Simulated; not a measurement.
**Relaxing twisted h-SiC/h-AlN monolayer on bilayer, 38.21° (42 atoms)**

How does twisted h-SiC/h-AlN monolayer on bilayer, 38.21° (42 atoms) relax, and what do bonds, charges and levels look like afterwards?

Method: Kohn-Sham DFT, revPBE+D3(BJ), PAW (set soft_2), plane waves.

Most raw output is cut from this account.

### 1. The structure

The cell holds 42 atoms: 14 Si, 14 C, 7 Al and 7 N. Its edges and angles: a = 8.242 Å, b = 8.242 Å, c = 18.580 Å, α = 90.0°, β = 90.0°, γ = 120.0°. It derives from SiC and AlN. h-SiC (a = 3.1 Å) under h-AlN (a = 3.13 Å), monolayer on bilayer, commensurate cell of 7 unit cells a layer, twist 38.21 deg, both strained to the mean lattice constant; facing planes 3.19, 3.39 Å apart; 12 Å of vacuum; layers as built, displaced by a Gaussian of 0.01 Å. Regions: layer 1, 14 atoms (7 Si and 7 C); layer 2, 14 atoms (7 Si and 7 C); layer 3, 14 atoms (7 Al and 7 N). Vacuum lies along c.

As a file:

```xyz
42
Lattice="8.2415 0.0000 0.0000 -4.1208 7.1373 0.0000 0.0000 0.0000 18.5800" Properties=species:S:1:pos:R:3
Si    0.5985    1.7020    6.0169
C     1.7573    0.3366    6.0082
Si    0.0037    4.7650    6.0084
C     1.1897    3.3940    6.0043
Si    3.5338    0.6808    6.0021
C     0.5905    6.4529    5.9919
Si    2.9404    3.7338    6.0116
C     4.0956    2.3896    5.9776
Si    2.3647    6.8105    5.9902
C     3.5361    5.4497    5.9958
Si    5.9008    2.7268    5.9995
C     7.0544    1.3567    6.0101
Si   -2.9355    5.7756    5.9870
C    -1.7462    4.4327    6.0064
Si    1.1921    3.3825    9.2071
C     2.3500    2.0361    9.1988
Si    0.5846    6.4567    9.1698
C     1.7622    5.1032    9.1980
Si    4.1216    2.3874    9.1754
C     5.3002    1.0235    9.1735
Si    3.5211    5.4486    9.1759
C     4.7091    4.0781    9.2075
Si    7.0670    1.3416    9.1917
C     4.1102    7.1369    9.2012
Si   -1.7677    4.4107    9.1850
C    -0.5961    3.0539    9.1802
Si    1.7764    0.3484    9.2014
C    -1.1723    6.1220    9.1811
Al    4.7088    0.6710   12.5664
N     4.1038    2.3822   12.5853
Al    2.3459    2.7288   12.5761
N     1.7674    4.4174   12.5952
Al   -2.3618    6.7818   12.5657
N     1.1616    1.3591   12.5933
Al    0.0104    4.7705   12.5723
N    -0.5929    6.4541   12.5584
Al   -0.5879    1.7007   12.5813
N    -1.1791    3.4143   12.5794
Al    2.9370    5.7713   12.5963
N     6.4823    0.3363   12.5729
Al    5.2894    3.7439   12.5787
N     4.7015    5.4522   12.5840
```

### 2. Single point at the start

The forces at the start show how far the geometry lies from a minimum of this functional.

input.yaml reads:

```yaml
crystal:
  lattice:
    - [8.2415, 0.0, 0.0]
    - [-4.12075, 7.13735, 0.0]
    - [0.0, 0.0, 18.58]
  atoms:
    - { symbol: Si, position: [0.19185, 0.23846, 0.32384] }
    - { symbol: C, position: [0.2368, 0.04716, 0.32337] }
    - { symbol: Si, position: [0.33426, 0.66762, 0.32338] }
    - { symbol: C, position: [0.38211, 0.47552, 0.32316] }
    [... 32 atom lines left out ...]
    - { symbol: Al, position: [0.0478, 0.23828, 0.67714] }
    - { symbol: "N", position: [0.09612, 0.47837, 0.67704] }
    - { symbol: Al, position: [0.76067, 0.80861, 0.67795] }
    - { symbol: "N", position: [0.8101, 0.04712, 0.67669] }
    - { symbol: Al, position: [0.90408, 0.52455, 0.677] }
    - { symbol: "N", position: [0.95242, 0.7639, 0.67729] }
kpoints:
  mp_grid: { grid: [2, 2, 1] }
hamiltonian:
  xc: revpbe
  dispersion: d3bj
scf:
  occupations: { method: fermi_dirac, width: 0.05 }
output:
  forces: true
  populations: true
  dos:
    method: { smearing: { sigma: 0.1 } }
    de: 0.1
    projected:
      site_lists:
        Al: [Al]
        C: [C]
        "N": ["N"]
        Si: [Si]
        layer_1: [0, 1, 2, 3, 4, 5, 6, 7, 8, 9, 10, 11, 12, 13]
        layer_2: [14, 15, 16, 17, 18, 19, 20, 21, 22, 23, 24, 25, 26, 27]
        layer_3: [28, 29, 30, 31, 32, 33, 34, 35, 36, 37, 38, 39, 40, 41]
  eigenvalues: true
```

The run is started by

```console
> dft run input.yaml --threads 4 --pin off --max-ram 8192MiB --backend cpu --events-out ev --progress --plain --runs-dir out
```

Wall time 20 s (4 threads of Arm Neoverse V1, shared host); peak memory 3.1 GiB; 76 s of CPU time.

The run gave:

```
free energy                                      : -18951.3716 eV
free energy per atom                             : -451.2231 eV/atom
SCF cycles                                       : 8
r.m.s. force component                           : 0.3017 eV/Å
longest force                                    : 1.155 eV/Å
Fermi energy                                     : 1.658 eV
gap (highest filled to lowest empty level) : 1.881 eV
spilling of the projection                       : 0.01129
```

The r.m.s. force component of 0.30 eV/Å sets the starting point.

Length of the force by element:

| element | coordination | atoms | mean length of the force (eV/Å) | spread | least | most |
| --- | --- | --- | --- | --- | --- | --- |
| Al | all | 7 | 0.441 | 0.110 | 0.294 | 0.637 |
| C | all | 14 | 0.535 | 0.225 | 0.232 | 1.16 |
| N | all | 7 | 0.342 | 0.142 | 0.181 | 0.554 |
| Si | all | 14 | 0.521 | 0.198 | 0.226 | 0.940 |

### 3. Relaxation

With the cell held, the atoms are moved downhill towards a nearby minimum.

input.yaml, the sections that differ from step 2:

```yaml
output:
  forces: true
relax:
  f_tol: 0.05
  max_steps: 200
# crystal, kpoints, hamiltonian, scf: as in step 2
```

The job ended after 82 s (4 threads; peak memory 3 GiB).

Step by step:

| step | energy less that of the first step (eV) | largest force component (eV/Å) |
| --- | --- | --- |
| 1 | 0.0000 | 1.1161 |
| 2 | -0.3117 | 0.5919 |
| 3 | -0.4653 | 0.4322 |
| 4 | -0.6455 | 0.7425 |
| 5 | -0.9430 | 1.2015 |
| 6 | -1.1454 | 1.1655 |
| 7 | -1.1742 | 2.4881 |
| 8 | -1.3306 | 0.4012 |
| 9 | -1.3498 | 0.0860 |
| 10 | -1.3520 | 0.0128 |

The atoms that moved most (Å):

| atom | dx | dy | dz | length |
| --- | --- | --- | --- | --- |
| N30 | 0.017 | -0.001 | -0.944 | 0.944 |
| Si19 | -0.001 | -0.007 | 0.603 | 0.603 |
| Al41 | 0.018 | 0.081 | -0.588 | 0.593 |
| Al31 | -0.068 | -0.042 | -0.585 | 0.590 |
| Al29 | 0.069 | -0.038 | -0.574 | 0.580 |
| Si11 | -0.025 | -0.012 | 0.267 | 0.268 |
| Si5 | -0.003 | 0.008 | 0.264 | 0.264 |
| Si13 | -0.006 | 0.007 | 0.256 | 0.256 |

The relaxation changed the energy by -32.2 meV/atom, and atoms moved by 0.29 Å r.m.s., 0.94 Å at most.

### 4. Local order after relaxation

Bonds before and after, by the cutoffs listed below:

| pair | bonds before | bonds after | mean before (Å) | mean after (Å) | spread before (Å) | spread after (Å) |
| --- | --- | --- | --- | --- | --- | --- |
| C-Si | 42 | 42 | 1.799 | 1.804 | 0.014 | 0.013 |
| Al-N | 21 | 21 | 1.799 | 1.820 | 0.011 | 0.034 |

Normalised to the volume that the atoms fill. Pair distribution functions g(r), in bins of 0.2 Å:

| r (Å) | total | C-C | C-Si | C-Al | C-N | Si-Si | Si-Al |
| --- | --- | --- | --- | --- | --- | --- | --- |
| 1.70 | 1.25 | 0.00 | 4.71 | 0.00 | 0.00 | 0.00 | 0.00 |
| 1.90 | 3.01 | 0.00 | 8.00 | 0.00 | 0.00 | 0.00 | 0.00 |
| 2.10 | 0.00 | 0.00 | 0.00 | 0.00 | 0.00 | 0.00 | 0.00 |
| 2.30 | 0.00 | 0.00 | 0.00 | 0.00 | 0.00 | 0.00 | 0.00 |
| 2.50 | 0.00 | 0.00 | 0.00 | 0.00 | 0.00 | 0.00 | 0.00 |
| 2.70 | 0.09 | 0.00 | 0.00 | 0.83 | 0.00 | 0.00 | 0.00 |
| 2.90 | 0.31 | 0.00 | 0.69 | 0.00 | 0.71 | 0.00 | 0.71 |
| 3.10 | 2.76 | 8.53 | 0.00 | 0.00 | 0.00 | 8.50 | 0.59 |
| 3.30 | 0.42 | 0.00 | 0.00 | 0.00 | 0.56 | 1.56 | 0.54 |
| 3.50 | 1.40 | 2.00 | 2.86 | 0.48 | 0.51 | 1.49 | 0.00 |
| 3.70 | 1.15 | 1.35 | 2.10 | 1.30 | 0.43 | 0.00 | 0.87 |
| 3.90 | 0.26 | 0.00 | 0.00 | 0.79 | 0.41 | 0.39 | 0.00 |
| 4.10 | 0.36 | 0.00 | 0.00 | 0.36 | 0.34 | 0.00 | 0.69 |
| 4.30 | 0.65 | 0.00 | 1.95 | 0.65 | 0.97 | 0.00 | 0.33 |
| 4.50 | 0.22 | 0.00 | 0.00 | 0.30 | 0.30 | 0.76 | 0.60 |
| 4.70 | 1.80 | 1.89 | 4.87 | 0.54 | 0.53 | 0.91 | 0.54 |
| 4.90 | 0.31 | 0.00 | 0.00 | 0.25 | 0.25 | 0.00 | 0.25 |
| 5.10 | 0.20 | 0.00 | 0.00 | 0.00 | 0.60 | 0.23 | 0.70 |
| 5.30 | 0.77 | 1.64 | 0.00 | 0.43 | 0.49 | 2.05 | 0.42 |
| 5.50 | 1.06 | 2.17 | 0.64 | 0.58 | 0.47 | 2.65 | 0.40 |
| 5.70 | 0.60 | 1.66 | 0.67 | 0.73 | 0.36 | 0.44 | 0.37 |
| 5.90 | 0.17 | 0.00 | 0.00 | 0.17 | 0.17 | 0.34 | 0.51 |
| 6.10 | 0.55 | 0.16 | 0.94 | 0.80 | 0.16 | 0.00 | 0.53 |
| 6.30 | 0.91 | 1.99 | 0.00 | 0.59 | 1.05 | 2.13 | 0.30 |
| 6.50 | 0.94 | 0.00 | 2.12 | 0.83 | 0.70 | 0.00 | 0.71 |
| 6.70 | 0.31 | 0.00 | 0.00 | 0.40 | 0.40 | 0.00 | 0.66 |
| 6.90 | 0.43 | 0.00 | 0.75 | 0.25 | 0.83 | 0.00 | 0.75 |
| 7.10 | 0.86 | 1.09 | 1.31 | 0.94 | 0.27 | 1.41 | 0.59 |

Bonds by pair of elements; cutoffs follow the first minimum of g(r), held within bounds set by covalent radii, and pairs that aren't listed don't count as bonded (cutoffs were set anew for this text, so counts can differ from the run's own analysis):

| pair A-B | cutoff (Å) | bonds | mean length (Å) | spread (Å) | shortest (Å) | B about A | A about B |
| --- | --- | --- | --- | --- | --- | --- | --- |
| C-Si | 2.23 | 42 | 1.80 | 0.013 | 1.79 | 3 | 3 |
| Si-N | 2.22 | 1 | 1.86 | 0 | 1.86 | 0.071 | 0.143 |
| Al-N | 2.33 | 21 | 1.82 | 0.034 | 1.80 | 3 | 3 |

How many atoms have how many bonded neighbours:

| element | mean | 3 | 4 |
| --- | --- | --- | --- |
| Al | 3 | 7 | 0 |
| C | 3 | 14 | 0 |
| N | 3.14 | 6 | 1 |
| Si | 3.07 | 13 | 1 |

Bond angles (no mean is given where the spread exceeds 20°):

| angle | count | mean (°) | spread (°) |
| --- | --- | --- | --- |
| C-Si-C | 42 | 120 | 1.3 |
| Si-C-Si | 42 | 120 | 0.8 |
| Al-N-Al | 21 | 119 | 2.5 |
| N-Al-N | 21 | 120 | 1.6 |
| C-Si-N | 3 | 102 | 0 |

Bond length by coordination (bonds to H left out):

| element | coordination | atoms | mean bond length (Å) |
| --- | --- | --- | --- |
| N | 3 | 6 | 1.81 |
| N | 4 | 1 | 1.89 |
| Si | 3 | 13 | 1.8 |
| Si | 4 | 1 | 1.85 |

For some of the pairs, g(r) has its first main peak near 3.12 Å (C-C), 1.81 Å (C-Si) and 3.12 Å (Si-Si). Counting bonds as in the table, all Al atoms have 3, all C atoms have 3, 86 % of N atoms have 3 and 93 % of Si atoms have 3 bonded neighbours. The C-Si-C angle averages 120° with a spread of 1.3°.

### 5. Single point at the relaxed geometry

The electronic structure is read at the final geometry, in a run of its own.

input.yaml reads:

```yaml
crystal:
  lattice:
    - [8.2415, 0.0, 0.0]
    - [-4.12075, 7.13735, 0.0]
    - [0.0, 0.0, 18.58]
  atoms:
    - { symbol: Si, position: [0.18953, 0.23815, 0.336] }
    - { symbol: C, position: [0.23833, 0.04882, 0.3349] }
    - { symbol: Si, position: [0.33307, 0.66664, 0.33649] }
    - { symbol: C, position: [0.38096, 0.47621, 0.33565] }
    [... 32 atom lines left out ...]
    - { symbol: Al, position: [0.04956, 0.24028, 0.66943] }
    - { symbol: "N", position: [0.09181, 0.47833, 0.66526] }
    - { symbol: Al, position: [0.76029, 0.80979, 0.66944] }
    - { symbol: "N", position: [0.81121, 0.04996, 0.67254] }
    - { symbol: Al, position: [0.9119, 0.53594, 0.64538] }
    - { symbol: "N", position: [0.9506, 0.76174, 0.67254] }
kpoints:
  mp_grid: { grid: [2, 2, 1] }
hamiltonian:
  xc: revpbe
  dispersion: d3bj
scf:
  occupations: { method: fermi_dirac, width: 0.05 }
output:
  forces: true
  populations: intrinsic
  dos:
    method: { smearing: { sigma: 0.15 } }
    de: 0.1
    projected:
      site_lists:
        Al: [Al]
        C: [C]
        "N": ["N"]
        Si: [Si]
        layer_1: [0, 1, 2, 3, 4, 5, 6, 7, 8, 9, 10, 11, 12, 13]
        layer_2: [14, 15, 16, 17, 18, 19, 20, 21, 22, 23, 24, 25, 26, 27]
        layer_3: [28, 29, 30, 31, 32, 33, 34, 35, 36, 37, 38, 39, 40, 41]
  eigenvalues: true
  write_density: true
  write_potential: true
  volumetric_format: npy
```

Wall time 21 s (4 threads); peak memory 3.1 GiB; 82 s of CPU time.

The program notes that the exchange-correlation potential is rough where the density is thin.

The run gave:

```
free energy                                      : -18952.7236 eV
free energy per atom                             : -451.2553 eV/atom
SCF cycles                                       : 9
r.m.s. force component                           : 0.00435 eV/Å
longest force                                    : 0.01845 eV/Å
Fermi energy                                     : 1.652 eV
gap (highest filled to lowest empty level) : 1.712 eV
```

Intrinsic-atomic-orbital charges by element and coordination:

| element | coordination | atoms | mean charge (e) | spread | least | most |
| --- | --- | --- | --- | --- | --- | --- |
| Al | all | 7 | 1.14 | 0.0093 | 1.13 | 1.15 |
| C | all | 14 | -1.06 | 0.0157 | -1.09 | -1.05 |
| N | all | 7 | -1.15 | 0.0197 | -1.16 | -1.10 |
| N | 3 | 6 | -1.15 | 0.0053 | -1.16 | -1.15 |
| N | 4 | 1 | -1.10 | 0 | -1.10 | -1.10 |
| Si | all | 14 | 1.07 | 0.0377 | 1.03 | 1.16 |
| Si | 3 | 13 | 1.06 | 0.0301 | 1.03 | 1.09 |
| Si | 4 | 1 | 1.16 | 0 | 1.16 | 1.16 |

By region:

| region | atoms | mean length of the force (eV/Å) | net charge (e) |
| --- | --- | --- | --- |
| layer 1 | 14 | 0.005 | 0.27 |
| layer 2 | 14 | 0.006 | -0.21 |
| layer 3 | 14 | 0.009 | -0.07 |

States in the cell by windows of 1 eV, zero at the Fermi level; the larger projections on atomic orbitals stand beside the total:

| from (eV) | to (eV) | total | layer 1 | C p | layer 2 | layer 3 | Si p | N p |
| --- | --- | --- | --- | --- | --- | --- | --- | --- |
| -14 | -13 | 15.5 | 5.3 | 0.5 | 3.0 | 7.0 | 1.9 | 0.0 |
| -13 | -12 | 9.9 | 4.6 | 0.4 | 5.0 | 0.2 | 2.8 | 0.0 |
| -12 | -11 | 5.2 | 0.9 | 0.1 | 4.3 | 0.1 | 1.8 | 0.0 |
| -11 | -10 | 0.0 | 0.0 | 0.0 | 0.0 | 0.0 | 0.0 | 0.0 |
| -10 | -9 | 2.2 | 2.0 | 1.2 | 0.2 | 0.0 | 0.3 | 0.0 |
| -9 | -8 | 7.4 | 3.1 | 3.7 | 4.1 | 0.2 | 0.8 | 0.1 |
| -8 | -7 | 8.8 | 5.1 | 4.3 | 3.4 | 0.3 | 1.4 | 0.2 |
| -7 | -6 | 9.9 | 3.5 | 3.8 | 3.7 | 2.6 | 2.2 | 1.8 |
| -6 | -5 | 16.7 | 4.9 | 5.2 | 4.5 | 7.2 | 3.5 | 4.9 |
| -5 | -4 | 20.9 | 8.9 | 9.8 | 6.8 | 5.0 | 4.7 | 3.6 |
| -4 | -3 | 21.4 | 6.0 | 9.1 | 7.4 | 7.7 | 4.0 | 5.9 |
| -3 | -2 | 22.9 | 5.5 | 8.2 | 5.5 | 11.6 | 2.6 | 9.7 |
| -2 | -1 | 13.4 | 2.1 | 5.9 | 5.0 | 5.9 | 1.2 | 5.2 |
| -1 | 0 | 2.4 | 0.3 | 1.1 | 1.0 | 1.0 | 0.2 | 1.0 |
| 0 | 1 | 2.3 | 1.6 | 0.4 | 0.4 | 0.1 | 1.5 | 0.0 |
| 1 | 2 | 7.6 | 3.7 | 1.1 | 2.6 | 0.7 | 4.8 | 0.2 |
| 2 | 3 | 14.4 | 6.2 | 2.3 | 4.2 | 1.4 | 5.1 | 0.3 |
| 3 | 4 | 15.3 | 4.7 | 2.1 | 3.9 | 3.4 | 3.1 | 0.5 |
| 4 | 5 | 23.4 | 5.4 | 3.0 | 5.4 | 6.6 | 3.8 | 0.8 |

Between -17 and -14 eV lie 11 more states.

The levels nearest the highest filled one (over half full), pooled over k-points and spins:

| level less the highest filled one (eV) | occupation |
| --- | --- |
| -0.172 | 2 |
| -0.172 | 2 |
| -0.171 | 2 |
| -0.0013 | 2 |
| -8.0e-4 | 2 |
| 0 | 2 |
| 1.71 | 0 |
| 1.71 | 0 |
| 1.72 | 0 |
| 1.90 | 0 |
| 1.91 | 0 |
| 1.91 | 0 |

Planar average of the electrostatic potential energy along the normal, with the Fermi level as zero, after a running mean with a triangular window 4 Å wide at its base:

| height (Å) | potential energy (eV) |
| --- | --- |
| 0.0 | 3.98 |
| 0.6 | 3.94 |
| 1.0 | 3.91 |
| 1.6 | 3.87 |
| 2.1 | 3.83 |
| 2.7 | 3.78 |
| 3.1 | 3.69 |
| 3.7 | 3.26 |
| 4.2 | 2.17 |
| 4.8 | -0.92 |
| 5.2 | -3.85 |
| 5.8 | -7.40 |
| 6.4 | -8.53 |
| 6.8 | -7.32 |
| 7.4 | -5.57 |
| 7.9 | -5.23 |
| 8.5 | -6.25 |
| 8.9 | -7.62 |
| 9.5 | -7.73 |
| 10.0 | -6.26 |
| 10.6 | -4.23 |
| 11.0 | -3.50 |
| 11.6 | -3.82 |
| 12.0 | -4.40 |
| 12.6 | -3.91 |
| 13.2 | -1.61 |
| 13.7 | 0.43 |
| 14.3 | 2.68 |
| 14.7 | 3.66 |
| 15.3 | 4.08 |
| 15.8 | 4.13 |
| 16.4 | 4.12 |
| 16.8 | 4.09 |
| 17.4 | 4.06 |
| 17.8 | 4.03 |
| 18.4 | 3.99 |

Electrostatic potential energy in the ca plane at fractional y = 0.049, with atoms of C and Si and N within 0.2 Å of it. With pseudopotentials it is smooth inside the atoms' cores, unlike the true potential.

Ten even steps from '0' (-32 eV) to '9' (6 eV), each cell a mean:
```
99999999999999889999844799999999999999999999
99999999999998778999877899999789999999999999
99999999999986446899877899995017999999999999
99999999999986225899888899993006999999999999
99999999999987547899988999986138999999999999
99999999999998778999876799865579999999999999
99999999999999889999865798645568999999999999
99999999999998778999876898646558999999999999
99999999999986436899878898744469999999999999
99999999999973002789988999877789999999999999
99999999999972001789999999999999999999999999
99999999999985215899888899999999999999999999
99999999999997557998633689988778999999999999
99999999999995005997200278986457999999999999
99999999999994004996100168985457999999999999
99999999999997337998400479987668999999999999
99999999999998888999755799998889999999999999
99999999999999889999721699999999999999999999
99999999999999889999600599999999999999999999
```
Columns run along c (18.6 Å; values clipped at the 3rd and 97th percentile), rows up along a (8.2 Å). Atoms in or near the plane, at fractional coordinates: C at (0.33, 0.24), Si at (0.50, 0.24), N at (0.67, 0.81).

Valence density in the ca plane at fractional y = 0.049, with atoms of C and Si and N within 0.2 Å of it. It is the smooth field of the valence electrons, not physical close to the nuclei.

Values in e/Å³, 10 rows by 16 columns, each cell a mean:
```
0.0 0.0 0.0 0.0 0.1 0.3 0.1 0.6 0.6 0.1 0.3 0.2 0.0 0.0 0.0 0.0
0.0 0.0 0.0 0.0 0.2 0.6 0.2 0.2 0.2 0.1 2.0 1.1 0.0 0.0 0.0 0.0
0.0 0.0 0.0 0.0 0.1 0.3 0.1 0.3 0.4 0.1 1.3 0.6 0.0 0.0 0.0 0.0
0.0 0.0 0.0 0.0 0.1 0.3 0.1 0.5 0.8 0.1 0.2 0.1 0.0 0.0 0.0 0.0
0.0 0.0 0.0 0.0 0.1 0.5 0.2 0.2 0.3 0.1 0.2 0.1 0.0 0.0 0.0 0.0
0.0 0.0 0.0 0.0 0.1 0.3 0.1 0.1 0.1 0.1 0.3 0.1 0.0 0.0 0.0 0.0
0.0 0.0 0.0 0.0 0.2 0.9 0.2 0.2 0.2 0.1 0.2 0.1 0.0 0.0 0.0 0.0
0.0 0.0 0.0 0.0 0.3 1.5 0.3 0.2 0.2 0.1 0.3 0.2 0.0 0.0 0.0 0.0
0.0 0.0 0.0 0.0 0.2 0.6 0.2 0.5 0.5 0.1 0.3 0.2 0.0 0.0 0.0 0.0
0.0 0.0 0.0 0.0 0.0 0.1 0.1 0.8 0.9 0.1 0.1 0.1 0.0 0.0 0.0 0.0
```
Columns run along c (18.6 Å), rows up along a (8.2 Å). Atoms in or near the plane, at fractional coordinates: C at (0.33, 0.24), Si at (0.50, 0.24), N at (0.67, 0.81).

Mean intrinsic-atomic-orbital charges: Al +1.14, C -1.06, N -1.15, Si +1.07 e. The potential slopes across the vacuum by 0.066 eV/Å: the slab bears a dipole, and with periodic images along the normal there is no flat vacuum level to read.

A closer look about C14, picked at random: 11 atoms, nearest first, numbered in the order of the input, with positions taken from that point.

| atom | x | y | z | distance (Å) | bonds | intrinsic-atomic-orbital charge (e) |
| --- | --- | --- | --- | --- | --- | --- |
| C14 | 0.00 | 0.00 | 0.00 | 0.00 | 3 | -1.05 |
| Si3 | 1.77 | 0.34 | 0.02 | 1.80 | 3 | 1.09 |
| Si13 | -1.17 | 1.37 | 0.01 | 1.80 | 3 | 1.09 |
| Si11 | -0.60 | -1.70 | 0.03 | 1.80 | 3 | 1.09 |
| Si25 | 0.00 | 0.00 | 2.88 | 2.88 | 3 | 1.03 |
| C10 | -2.93 | 1.02 | -0.01 | 3.11 | 3 | -1.05 |
| C8 | -2.35 | -2.04 | -0.01 | 3.11 | 3 | -1.06 |
| C4 | 2.95 | -1.02 | 0.00 | 3.12 | 3 | -1.05 |
| C6 | 2.35 | 2.04 | 0.00 | 3.12 | 3 | -1.05 |
| C12 | 0.58 | -3.06 | -0.01 | 3.12 | 3 | -1.05 |
| C2 | -0.59 | 3.07 | -0.01 | 3.13 | 3 | -1.05 |

The column of bonds counts only the pairs C-Si within 2.23 Å, Si-N within 2.22 Å, Al-N within 2.33 Å; other neighbours, such as metal atoms beside each other in a compound, aren't counted, and periodic images can show an atom twice.

### 6. Changed: basis.xc_grid = 4

Changed here: basis.xc_grid = 4.

input.yaml, as its differences from that of step 5:

```diff
@@ -6,3 +6,3 @@
   atoms:
-    [... the 42 atom lines of step 5 ...]
+    [... the 42 atom lines of step 2 ...]
 kpoints:
@@ -16,5 +16,5 @@
   forces: true
-  populations: intrinsic
+  populations: true
   dos:
-    method: { smearing: { sigma: 0.15 } }
+    method: { smearing: { sigma: 0.1 } }
     de: 0.1
@@ -30,4 +30,3 @@
   eigenvalues: true
-  write_density: true
-  write_potential: true
-  volumetric_format: npy
+basis:
+  xc_grid: 4
```

Run time: 23 s. Hardware: 4 threads; peak memory 3.8 GiB.

Geometry and reference: those of the single point at the start.

Forces differ from those of the single point at the start by 0.002 meV/Å r.m.s., 6.0e-4 % of their size. It took 1.2 times the reference's time (shared host, so rough).

### 7. Summary of results

```json
{"energy change in the relaxation": "-32.19 meV/atom", "r.m.s. displacement": "0.289 Å", "largest displacement": "0.944 Å", "free energy per atom": "-451.2553 eV/atom", "r.m.s. force component": "0.00435 eV/Å", "gap (highest filled to lowest empty level)": "1.712 eV", "wall time of the 4 DFT runs": "2.4 min"}
```

In words: Relaxation lowers the energy by 32.2 meV/atom and moves atoms by 0.29 Å r.m.s.; the r.m.s. force component goes from 0.30 to 0.0043 eV/Å, and the gap from 1.88 to 1.71 eV. By the final cutoffs 0 of 63 bonded pairs parted and 1 joined. First to last step the energy falls by 1.352 eV; the largest move, 0.94 Å, is that of N30. The Al-N bonds change most in mean length: from 1.799 Å (spread 0.011) to 1.820 Å (spread 0.034). Counting bonds as in the table, all Al atoms have 3, all C atoms have 3, 86 % of N atoms have 3 and 93 % of Si atoms have 3 bonded neighbours. Between filled and empty levels lie 1.71 eV on the run's k-points; the mesh holds the band edges only if they fold onto it, so the gap at this level can be narrower or closed, while semilocal functionals tend to narrow gaps against experiment.

Caveats: The slab bears a dipole and has periodic images along its normal, so a spurious field crosses the vacuum.

[Logs are printed without paths, hosts, clocks, repeated set-up lines and the standing remarks that a program may print on its own settings, such as how far it seeks lower states.]

[Hosts, paths, dates, database ids (printed as entryN), source tags and the programs' standing remarks are cut or masked in the printed files.]
